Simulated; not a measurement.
# 1T-CoClI monolayer in a perpendicular field, part 2 of 4

What dipole does a perpendicular field induce in the 1T-CoClI monolayer? A positive field points along +c.

Plane-wave DFT, PBE-D3(BJ), built-in PAW.

So far. Step 2 (Relaxing the slab): The lattice constant a goes from 3.585 to 3.733 Å.

### Step 3. Atoms held, field 0

A sawtooth potential applies the field, turning back in the middle of the vacuum. With the dipole correction the typed value is the field outside the slab. The induced dipole is small, so the SCF threshold is tight.

The cell differs from the one that the last finished run ended in (c 35.979 → 20.874 Å).

File input.yaml:

```yaml
crystal:
  lattice:
    - [3.7327733914, 0.0, 0.0]
    - [-1.8663866957, 3.2326765836, 0.0]
    - [0.0, 0.0, 20.8737454256]
  atoms:
    - { symbol: I, position: [0.6666666667, 0.3333333333, 0.4311636372], spin: 0.15 }
    - { symbol: Co, position: [0.0, 0.0, 0.5121639538], spin: 2.33 }
    - { symbol: Cl, position: [0.3333333333, 0.6666666667, 0.5688363628], spin: 0.15 }
magnetization:
  spin_polarized: true
kpoints:
  mp_grid: { grid: [18, 18, 1] }
  band_path:
    path: [[0, 0, 0], [0.5, 0, 0], [0.33333333, 0.33333333, 0], [0, 0, 0]]
    npoints: 16
hamiltonian:
  xc: pbe
  dispersion: d3bj
scf:
  occupations: { method: fermi_dirac, width: 0.05 }
  convergence: { dr2_threshold: 1.0e-10 }
efield:
  axis: 3
  dipole_correction: true
  ramp_position: 0.97
  ramp_width: 0.06
  amplitude: 0
output:
  dos: { projected: true, e_range: [-6, 5] }
  bader: true
  write_potential: true
  write_density: true
  volumetric_format: npy
  elf: true
```

Started as:

```bash
dft run input.yaml --threads 4 --pin off --max-ram 6144MiB --backend cpu --events-out ev --progress --plain --runs-dir out
```

Numbers of over 12 decimals in the logs are rounded to 6 here.

Output:

```text
[...]
Crystal: 3 atoms, lattice volume = 251.880 Å³
Basis set: ecut = 420 eV, 4965 PW (Γ)
Bands: 27, of which v1, the nominal top of the filled ones, is band 21 counted from 1 (20 counted from 0)
Symmetry: 6 space group operations
k-points: 37 of 324 (time reversal used)
[...]
Starting moments: Σ|m| = 2.63 μB on 3 of 3 sites
[...]
SCF iter   1: F=—  HF=-13718.416336 eV  |F-HF|=—  |Δ(HF+E_count)|=         —  Δρ=1.69e-2 (↑1.69e-2 ↓1.17e-2)  dr2=7.92e-1  dr2_m=2.76e-1  M=2.854 μB ∫|m|=2.861 μB  β_m=1.00  ethr=1.85e-3  p=-0.000 e·Å  D=-2.00e-6 V/Å  ΔV_dip=0.00 eV  dr2_dipole=2.23e-2  V_vac-E_F(+/−)=5.38/5.38 eV  ⟨swp⟩=1.0  Hψ=15283  notcnv=0
[...]
efield: sawtooth ramp at fractional position 0.9700 (set: `efield.ramp_position`, or a place that a band, a saddle search or an elastic batch's reference lends), width 0.0600; the density the first Hamiltonian is built on has a dipole p = -0.000 e·Å; the dipole correction subtracts the counter field D = -2.00e-6 V/Å, which shifts the + side's vacuum level by +0.00 eV against the − side's; the planar-averaged density in the ramp window peaks in size at 1.1e-5 e/Å³
[...]
SCF iter   2: F=—  HF=-13719.096769 eV  |F-HF|=—  |Δ(HF+E_count)|=   6.80e-1  Δρ=5.49e-3 (↑5.43e-3 ↓5.49e-3)  dr2=1.68e-1  dr2_m=5.35e-3  M=2.886 μB ∫|m|=2.908 μB  β_m=0.38  ethr=1.85e-3  p=-0.013 e·Å  D=-9.66e-3 V/Å  ΔV_dip=0.20 eV  dr2_dipole=6.26e-3  V_vac-E_F(+/−)=5.31/5.11 eV  ⟨swp⟩=3.6  Hψ=3678  notcnv=0  defer=15
density mixer auto → msr1: a metal under ldos (density of states about μ 1.48 of a free-electron gas's, 30 screened modes)
SCF iter   3: F=—  HF=-13719.837227 eV  |F-HF|=—  |Δ(HF+E_count)|=         —  Δρ=1.45e-2 (↑5.04e-3 ↓1.45e-2)  dr2=2.66e-1  dr2_m=1.02e-1  M=2.972 μB ∫|m|=3.015 μB  β_m=1.00  ethr=4.11e-4  p=-0.027 e·Å  D=-1.97e-2 V/Å  ΔV_dip=0.41 eV  dr2_dipole=2.16e-3  V_vac-E_F(+/−)=5.10/4.69 eV  ⟨swp⟩=3.5  Hψ=4394  notcnv=0  defer=75  κ⁻¹=1.0e0(r=1)
[...]
SCF iter  15: F=-13719.897782 eV  HF=-13719.897782 eV  |F-HF|=4.73e-11  |Δ(HF+E_count)|=  2.58e-10  Δρ=4.45e-8 (↑3.57e-8 ↓4.45e-8)  dr2=2.04e-12  dr2_m=3.31e-12  M=2.814 μB ∫|m|=2.857 μB  ethr=1.00e-12  p=-0.045 e·Å  D=-3.21e-2 V/Å  ΔV_dip=0.67 eV  dr2_dipole=2.45e-13  V_vac-E_F(+/−)=5.78/5.11 eV  ⟨swp⟩=10.3  Hψ=7612  notcnv=0
[...]
SCF 1 converged in 15 iterations: F = -13719.897782 eV  dr2 = 2.04e-12
[...]
NSCF: frozen V_eff on 49 k-points
efield: sawtooth ramp at fractional position 0.9700 (kept from the solve that this one continues, or follows in the run), width 0.0600; the density the first Hamiltonian is built on has a dipole p = -0.045 e·Å; the dipole correction subtracts the counter field D = -3.21e-2 V/Å, which shifts the + side's vacuum level by +0.67 eV against the − side's; the planar-averaged density in the ramp window peaks in size at 1.0e-5 e/Å³
SCF converged after 15 iterations
Magnetization: 2.8144 μB (21.9072 up, 19.0928 down)
Absolute magnetization: 2.8569 μB (∫|ρ↑−ρ↓|, with the PAW one-centre terms)
[...]
Per-site moments (μB) at R_I (Å): [(0.149070, 1.129924), (2.327746, 1.014108), (0.148367, 1.014108)]
Free energy (F): -13719.897782 eV
[...]
Internal energy: -13719.879829 eV  (E = F + TS)
E sigma→0 (E₀):  -13719.888806 eV
Entropy (-TS):   -0.017953 eV (-5.984 meV/atom)
Fermi energy:    -1.656489 eV
Dipole field:    D = -0.032113 V/Å  (p = -0.044701 e·Å, saw-weighted, corrected)
Work function:   Φ+ = 5.7756 eV   Φ− = 5.1052 eV
Levels:          The Fermi level and band energies are counted from a zero that moves with the ramp; work functions are not
[...]
--- Band table (eV; the first three rows and the last of 74) ---
  k-point 0 ↑: bands = [... 17 lower, -3.8177, -3.2177, -3.2177, -1.4467, -1.4467, 1.7240, 3.0422, 3.7196, ... 2 higher]
  k-point 1 ↑: bands = [... 17 lower, -3.8158, -3.2355, -3.2058, -1.6202, -1.4804, 1.8287, 3.1062, 3.8165, ... 2 higher]
  k-point 2 ↑: bands = [... 17 lower, -3.7772, -3.2632, -3.1853, -2.0403, -1.5693, 2.1077, 3.2562, 3.9308, ... 2 higher]
  k-point 36 ↓: bands = [... 17 lower, -2.0789, -1.9351, -1.6485, -0.7463, -0.2359, 3.0818, 4.7634, 5.7298, ... 2 higher]
--- Bader charges: 3 sites ---
  site symbol  charge [e]  shift [e]    m [muB]
     0      I     -0.3067     0.0023     0.2567
     1     Co      0.8789     0.0053     2.3670
     2     Cl     -0.5722     0.0030     0.1907
  estimated error of the sums over rays = 3.5e-4 e
```

Run time: 25 s. Hardware: 4 threads of Intel Xeon Platinum 8488C (Sapphire Rapids), shared host; peak memory 0.95 GiB; 96 s of CPU time.

Reading the cycles: dr2 is the Hartree energy of the density residual (eV), the measure of convergence; HF is the Harris–Foulkes estimate of the energy, which meets the free energy F at convergence.

Numbers from this step:

* energy at zero smearing: -13719.8888 eV
* total moment: 2.814 μB
* site moments: 0.1491, 2.328, 0.1484 μB
* work function, upper face: 5.776 eV
* work function, lower face: 5.105 eV
* dipole along the normal: -0.04470 e·Å
* step between the vacuum levels: 0.6703 eV

Running mean over a fixed 2.8 Å (it still follows the layers) of the planar mean; the ramp of the sawtooth is left out. The electron's electrostatic potential energy less the Fermi level by z:

z (Å), electron's electrostatic potential energy less the Fermi level (eV) and a bar from the least value:
```
      3.0       5.11 ############################
      3.5       5.11 ############################
      4.0       5.11 ############################
      4.5       5.10 ############################
      5.0       5.10 ############################
      5.5       5.09 ############################
      6.0       5.04 ############################
      6.5       4.81 ###########################
      7.0       3.92 #########################
      7.5       2.52 #####################
      8.0       1.10 #################
      8.5      -0.41 #############
      9.0      -1.98 #########
      9.5      -3.76 ####
     10.0      -4.61 ##
     10.5      -5.19 
     11.0      -5.29 
     11.5      -4.29 ###
     12.0      -2.27 ########
     12.5       0.08 ###############
     13.0       2.19 ####################
     13.5       4.23 ##########################
     14.0       5.43 #############################
     14.5       5.71 ##############################
     15.0       5.76 ##############################
     15.5       5.77 ##############################
     16.0       5.78 ##############################
     16.5       5.78 ##############################
     17.0       5.78 ##############################
     17.5       5.78 ##############################
```

The density of states has structure finer than the step of the table below, so its rows give means over 0.2 eV, whole bins alone (the curve runs from -6 to 1.99 eV). Peaks (eV: height): total -4.65: 11.9, -4.37: 10.6, -1.92: 10.8, -1.59: 8.73, -0.27: 18.6, 0.26: 9.47, 1.42: 13.4; up -4.65: 10.4, -4.37: 9.35, -3.96: 5.90, -2.75: 5.24, -1.92: 9.57, -1.59: 8.23, -1.51: 7.41; down -3.35: 5.94, -0.68: 7.22, -0.27: 17.6, 0.09: 6.35, 0.26: 9.47, 1.11: 5.70, 1.42: 13.4.

Density of states against energy, zero at the Fermi level; means over each step; values in states/eV a cell:

```tsv
energy (eV)	total	up	down
-5.8	0.313	0.313	0
-5.6	1.06	0.847	0.217
-5.4	2.30	1.51	0.793
-5.2	2.61	1.46	1.15
-5.0	1.96	1.10	0.864
-4.8	4.19	2.55	1.64
-4.6	5.26	2.83	2.42
-4.4	5.47	4.34	1.13
-4.2	1.42	0.135	1.28
-4.0	4.47	3.44	1.04
-3.8	2.35	1.02	1.34
-3.6	3.26	0.938	2.32
-3.4	4.24	1.23	3.01
-3.2	3.39	2.15	1.24
-3.0	2.25	1.99	0.261
-2.8	4.75	3.86	0.891
-2.6	3.49	2.64	0.845
-2.4	4.04	1.21	2.83
-2.2	3.19	0.848	2.34
-2.0	4.54	2.53	2.01
-1.8	4.28	3.50	0.776
-1.6	5.45	4.94	0.513
-1.4	1.01	0.622	0.389
-1.2	1.08	0.799	0.282
-1.0	2.38	2.21	0.168
-0.8	2.07	1.42	0.649
-0.6	6.15	2.47	3.67
-0.4	3.54	1.41	2.13
-0.2	3.64	0.817	2.82
0.0	2.03	0.478	1.55
0.2	4.36	0.205	4.15
0.4	0	0	0
0.6	0	0	0
0.8	0.0806	0	0.0806
1.0	2.37	0	2.37
1.2	2.86	0	2.86
1.4	4.48	0	4.48
1.6	0.585	0	0.585
1.8	0	0	0
```

Projected DOS per atom over height of the atomic layer and energy from the Fermi level. Layers: I Co Cl from below.

Ten even steps from '0' (0.01 states/eV) to '9' (3.24 states/eV), each cell a mean:
```
000
150
050
000
020
150
390
281
220
151
291
522
551
341
433
125
234
136
427
113
112
000
```
Columns: height of the atomic layer (Å) from 9 to 11.9 (not evenly spaced); rows upwards: energy from the Fermi level (eV) from -5.96 to 1.96.

Projected DOS per atom, spin up over height of the atomic layer and energy from the Fermi level. Layers: I Co Cl from below.

Ten even steps from '_' (0.00 states/eV) to '@' (2.98 states/eV), each cell a mean:
```
______
______
______
______
______
..____
::..__
::::..
::::..
__==..
__@@__
__....
..==..
::++..
::::__
__..__
..::..
__====
::..==
....::
____..
______
```
Columns: height of the atomic layer (Å) from 9 to 11.9 (not evenly spaced); rows upwards: energy from the Fermi level (eV) from -5.96 to 1.96.

Projected DOS per atom, spin down over height of the atomic layer and energy from the Fermi level. Layers: I Co Cl from below.

Values in states/eV, 22 rows by 3 columns, each cell a mean:
```
0.01 0.03 0.01
0.54 1.94 0.26
0.31 1.91 0.24
0.01 0.12 0.01
0.06 0.94 0.06
0.04 1.59 0.03
0.36 2.83 0.11
0.09 1.96 0.08
0.08 0.12 0.01
0.21 0.18 0.02
0.59 0.25 0.13
1.47 0.38 0.49
1.08 0.30 0.17
0.35 0.11 0.16
0.82 0.27 1.02
0.11 0.28 1.60
0.11 0.12 0.87
0.46 0.10 0.66
0.74 0.22 1.10
0.25 0.23 0.59
0.18 0.14 0.29
0.00 0.00 0.00
```
Columns: height of the atomic layer (Å) from 9 to 11.9 (not evenly spaced); rows upwards: energy from the Fermi level (eV) from -5.96 to 1.96.

Deep bands are left out, so band numbers here count from the lowest band kept and differ from the log's. The electronic bands at the labelled points (eV, zero at the Fermi level; # counts the bands kept):

```tsv
point	up #8	up #9	up #10	up #11	down #5	down #7	down #8	down #9
Γ	-1.56	-1.56	0.21	0.21	-0.87	-0.71	-0.71	0.12
halfway	-1.76	-1.60	-1.16	-0.18	-2.03	-0.71	-0.29	0.23
M	-1.94	-1.88	-0.72	-0.31	-2.47	-0.73	-0.26	0.09
halfway	-1.91	-1.64	-1.02	-0.60	-2.68	-0.52	-0.26	0.05
K	-1.78	-1.59	-1.41	-0.56	-2.88	-0.42	-0.28	0.01
halfway	-1.85	-1.49	-1.03	-0.64	-2.09	-0.59	-0.31	0.23
Γ	-1.56	-1.56	0.21	0.21	-0.87	-0.71	-0.71	0.12
```

Site moment by atom:

```tsv
atom	site moment (μB)
I1	0.15
Co2	2.33
Cl3	0.15
```

Spin density in the ca plane at fractional y = 0.000, with atoms of Co within 0.2 Å of it.

Ten even steps from '0' (0.0 e/Å³) to '9' (6.2 e/Å³), each cell a mean:
```
00000000000000000000000154100000000000000000
00000000000000000000000000000000000000000000
00000000000000000000000000000000000000000000
00000000000000000000000000000000000000000000
00000000000000000000000000000000000000000000
00000000000000000000000000000000000000000000
00000000000000000000000000000000000000000000
00000000000000000000000000000000000000000000
00000000000000000000000021000000000000000000
00000000000000000000000298100000000000000000
```
Columns run along c (16.0 Å, from fractional 0.09 to 0.85 of the cell), rows up along a (3.7 Å). Atoms in or near the plane, at fractional coordinates: Co at (0.51, 0.00).

ELF in the ca plane at fractional y = 0.000, with atoms of Co within 0.2 Å of it. It is the smooth field of the valence electrons, not physical close to the nuclei.

Ten even steps from '0' (0.00) to '9' (0.95), each cell a mean:
```
00000000000000001114884100000000000000000000
00000000000001223212332111000000000000000000
00000000000124566531111244310000000000000000
00000000001246777652113566531000000000000000
00000000001367776663114777642000000000000000
00000000001357776663114677642000000000000000
00000000000135676642112455421000000000000000
00000000000012344421111122100000000000000000
00000000000000112113663100000000000000000000
00000000000000000114995100000000000000000000
```
Columns run along c (16.0 Å, from fractional 0.16 to 0.92 of the cell), rows up along a (3.7 Å). Atoms in or near the plane, at fractional coordinates: Co at (0.51, 0.00).

Electrostatic potential energy in the ca plane at fractional y = 0.000, with atoms of Co within 0.2 Å of it. With pseudopotentials it is smooth inside the atoms' cores, unlike the true potential.

Values in eV, 6 rows by 16 columns, each cell a mean:
```
  4   4   4   4   4   3   3   0 -21 -23   0   4   4   4   4   4
  4   4   4   4   4   3   1  -2  -5  -6   1   4   4   4   4   4
  4   4   4   4   4   3  -1  -8   0   0   0   3   4   4   4   4
  4   4   4   4   4   3  -1  -6   0   0   0   3   4   4   4   4
  4   4   4   4   4   3   2   0 -10 -12   1   4   4   4   4   4
  4   4   4   4   4   3   3   0 -23 -25   0   4   4   4   4   4
```
Columns run along c (16.0 Å, from fractional 0.09 to 0.85 of the cell; values clipped at the 3rd and 97th percentile), rows up along a (3.7 Å). Atoms in or near the plane, at fractional coordinates: Co at (0.51, 0.00).

The work function of the upper face is 5.78 eV.

### Step 4. Single point, field 0.03 V/Å

input.yaml, as its differences from that of step 3:

```diff
@@ -27,6 +27,4 @@
   ramp_width: 0.06
-  amplitude: 0
+  amplitude: 0.03
 output:
-  dos: { projected: true, e_range: [-6, 5] }
-  bader: true
   write_potential: true
@@ -34,2 +32 @@
   volumetric_format: npy
-  elf: true
```

Output:

```text
[...]
Crystal: 3 atoms, lattice volume = 251.880 Å³
Basis set: ecut = 420 eV, 4965 PW (Γ)
Bands: 27, of which v1, the nominal top of the filled ones, is band 21 counted from 1 (20 counted from 0)
Symmetry: 6 space group operations
k-points: 37 of 324 (time reversal used)
[...]
Starting moments: Σ|m| = 2.63 μB on 3 of 3 sites
[...]
k-point 1 ↑: bands = [... 17 lower, -3.8204, -3.2404, -3.2106, -1.6284, -1.4886, 1.8189, 3.0427, 3.8494, ... 2 higher]
  k-point 2 ↑: bands = [... 17 lower, -3.7825, -3.2684, -3.1905, -2.0483, -1.5775, 2.0958, 3.1939, 3.9610, ... 2 higher]
  k-point 36 ↓: bands = [... 17 lower, -2.0857, -1.9423, -1.6541, -0.7531, -0.2430, 3.0725, 4.7497, 5.7187, ... 2 higher]
[key lines of the parts left out:]
SCF converged after 15 iterations
Magnetization: 2.8162 μB (21.9081 up, 19.0919 down)
Free energy (F): -13719.896584 eV
Fermi energy:    -1.662795 eV
Dipole field:    D = -0.025286 V/Å  (p = -0.035197 e·Å, saw-weighted, corrected)
```

It took 21 s on 4 threads; peak memory 0.93 GiB; 76 s of CPU time.

The dipole is -0.0352 e·Å, 0.00950 e·Å from its value without field.

### Step 5. Atoms held, field -0.03 V/Å

input.yaml, as its differences from that of step 4:

```diff
@@ -27,3 +27,3 @@
   ramp_width: 0.06
-  amplitude: 0.03
+  amplitude: -0.03
 output:
```

Output:

```text
[...]
Crystal: 3 atoms, lattice volume = 251.880 Å³
Basis set: ecut = 420 eV, 4965 PW (Γ)
Bands: 27, of which v1, the nominal top of the filled ones, is band 21 counted from 1 (20 counted from 0)
Symmetry: 6 space group operations
k-points: 37 of 324 (time reversal used)
[...]
Starting moments: Σ|m| = 2.63 μB on 3 of 3 sites
[...]
k-point 1 ↑: bands = [... 17 lower, -3.8113, -3.2307, -3.2010, -1.6120, -1.4723, 1.8373, 3.1659, 3.7559, ... 2 higher]
  k-point 2 ↑: bands = [... 17 lower, -3.7720, -3.2581, -3.1802, -2.0323, -1.5612, 2.1181, 3.3146, 3.8789, ... 2 higher]
  k-point 36 ↓: bands = [... 17 lower, -2.0722, -1.9279, -1.6430, -0.7395, -0.2289, 3.0909, 4.7769, 5.7403, ... 2 higher]
[key lines of the parts left out:]
SCF converged after 15 iterations
Magnetization: 2.8126 μB (21.9063 up, 19.0937 down)
Free energy (F): -13719.899266 eV
Fermi energy:    -1.650253 eV
Dipole field:    D = -0.038941 V/Å  (p = -0.054205 e·Å, saw-weighted, corrected)
```

Wall time 20 s (4 threads); peak memory 0.94 GiB.

The dipole is -0.0542 e·Å, -0.00950 e·Å from its value without field.

### Step 6. Single point, field 0.15 V/Å

input.yaml, as its differences from that of step 5:

```diff
@@ -25,5 +25,5 @@
   dipole_correction: true
-  ramp_position: 0.97
-  ramp_width: 0.06
-  amplitude: -0.03
+  ramp_position: 0.9387
+  ramp_width: 0.1049
+  amplitude: 0.15
 output:
```

Output:

```text
[...]
Crystal: 3 atoms, lattice volume = 251.880 Å³
Basis set: ecut = 420 eV, 4965 PW (Γ)
Bands: 27, of which v1, the nominal top of the filled ones, is band 21 counted from 1 (20 counted from 0)
Symmetry: 6 space group operations
k-points: 37 of 324 (time reversal used)
[...]
Starting moments: Σ|m| = 2.63 μB on 3 of 3 sites
[...]
k-point 1 ↑: bands = [... 17 lower, -3.8118, -3.2331, -3.2032, -1.6345, -1.4948, 1.7923, 2.7756, 3.5880, ... 2 higher]
  k-point 2 ↑: bands = [... 17 lower, -3.7768, -3.2624, -3.1845, -2.0540, -1.5834, 2.0561, 2.9350, 3.7506, ... 2 higher]
  k-point 36 ↓: bands = [... 17 lower, -2.0860, -1.9445, -1.6497, -0.7535, -0.2448, 3.0617, 4.7197, 5.6953, ... 2 higher]
[key lines of the parts left out:]
SCF converged after 16 iterations
Magnetization: 2.8234 μB (21.9117 up, 19.0883 down)
Free energy (F): -13719.894644 eV
Fermi energy:    -1.661407 eV
Dipole field:    D = 0.002064 V/Å  (p = 0.002872 e·Å, saw-weighted, corrected)
```

The job ended after 21 s (4 threads; peak memory 0.96 GiB).

The dipole is 0.00287 e·Å, 0.0476 e·Å from its value without field.

### Step 7. Single point, field 0.25 V/Å

input.yaml, as its differences from that of step 6:

```diff
@@ -27,3 +27,3 @@
   ramp_width: 0.1049
-  amplitude: 0.15
+  amplitude: 0.25
 output:
```

Output:

```text
[...]
Crystal: 3 atoms, lattice volume = 251.880 Å³
Basis set: ecut = 420 eV, 4965 PW (Γ)
Bands: 27, of which v1, the nominal top of the filled ones, is band 21 counted from 1 (20 counted from 0)
Symmetry: 6 space group operations
k-points: 37 of 324 (time reversal used)
[...]
Starting moments: Σ|m| = 2.63 μB on 3 of 3 sites
[...]
k-point 1 ↑: bands = [... 17 lower, -3.8139, -3.2363, -3.2064, -1.6490, -1.5094, 1.7336, 2.4963, 3.3215, ... 2 higher]
  k-point 2 ↑: bands = [... 17 lower, -3.7814, -3.2666, -3.1887, -2.0680, -1.5978, 1.9768, 2.6705, 3.4757, ... 2 higher]
  k-point 36 ↓: bands = [... 17 lower, -2.0957, -1.9557, -1.6554, -0.7633, -0.2557, 3.0427, 4.6829, 5.6582, ... 2 higher]
[key lines of the parts left out:]
SCF converged after 16 iterations
Magnetization: 2.8293 μB (21.9146 up, 19.0854 down)
Free energy (F): -13719.896519 eV
Fermi energy:    -1.669652 eV
Dipole field:    D = 0.024885 V/Å  (p = 0.034639 e·Å, saw-weighted, corrected)
```

Elapsed: 20 s, on 4 threads; peak memory 0.95 GiB.

The dipole is 0.0346 e·Å, 0.0793 e·Å from its value without field.

### Step 8. Single point, field -0.25 V/Å

input.yaml, as its differences from that of step 7:

```diff
@@ -27,4 +27,6 @@
   ramp_width: 0.1049
-  amplitude: 0.25
+  amplitude: -0.25
 output:
+  dos: { projected: true, e_range: [-6, 5] }
+  bader: true
   write_potential: true
@@ -32 +34,2 @@
   volumetric_format: npy
+  elf: true
```

Output:

```text
[...]
Crystal: 3 atoms, lattice volume = 251.880 Å³
Basis set: ecut = 420 eV, 4965 PW (Γ)
Bands: 27, of which v1, the nominal top of the filled ones, is band 21 counted from 1 (20 counted from 0)
Symmetry: 6 space group operations
k-points: 37 of 324 (time reversal used)
[...]
Starting moments: Σ|m| = 2.63 μB on 3 of 3 sites
[...]
k-point 36 ↓: bands = [... 17 lower, -2.0549, -1.9072, -1.6346, -0.7220, -0.2092, 3.1248, 4.8383, 5.7698, ... 2 higher]
--- Bader charges: 3 sites ---
  site symbol  charge [e]  shift [e]    m [muB]
     0      I     -0.2920     0.0023     0.2537
     1     Co      0.8743     0.0053     2.3589
     2     Cl     -0.5823     0.0030     0.1865
  estimated error of the sums over rays = 3.5e-4 e
[key lines of the parts left out:]
SCF converged after 16 iterations
Magnetization: 2.7991 μB (21.8996 up, 19.1004 down)
Free energy (F): -13719.918853 eV
Fermi energy:    -1.636411 eV
Dipole field:    D = -0.088970 V/Å  (p = -0.123844 e·Å, saw-weighted, corrected)
```

Wall time 28 s (4 threads); peak memory 0.94 GiB; 1.8 min of CPU time.

The dipole is -0.124 e·Å, -0.0791 e·Å from its value without field.

(Part 2 of 4 ends here.)

[Logs are printed without paths, hosts, clocks, repeated set-up lines and the standing remarks that a program may print on its own settings, such as how far it seeks lower states.]

[Hosts, paths, dates, database ids (printed as entryN), source tags and the programs' standing remarks are cut or masked in the printed files.]

[Maps of the electrostatic potential energy from the program leave out the sawtooth potential of an applied field or a dipole correction, so their vacuum need not be flat; planar profiles and work functions include it.]

[The density of states shown here was stored with 400 of the rows of the run's finer table, so its peaks can read low, often by over a quarter, or be missed, and its means over a window can be off by a tenth or more.]
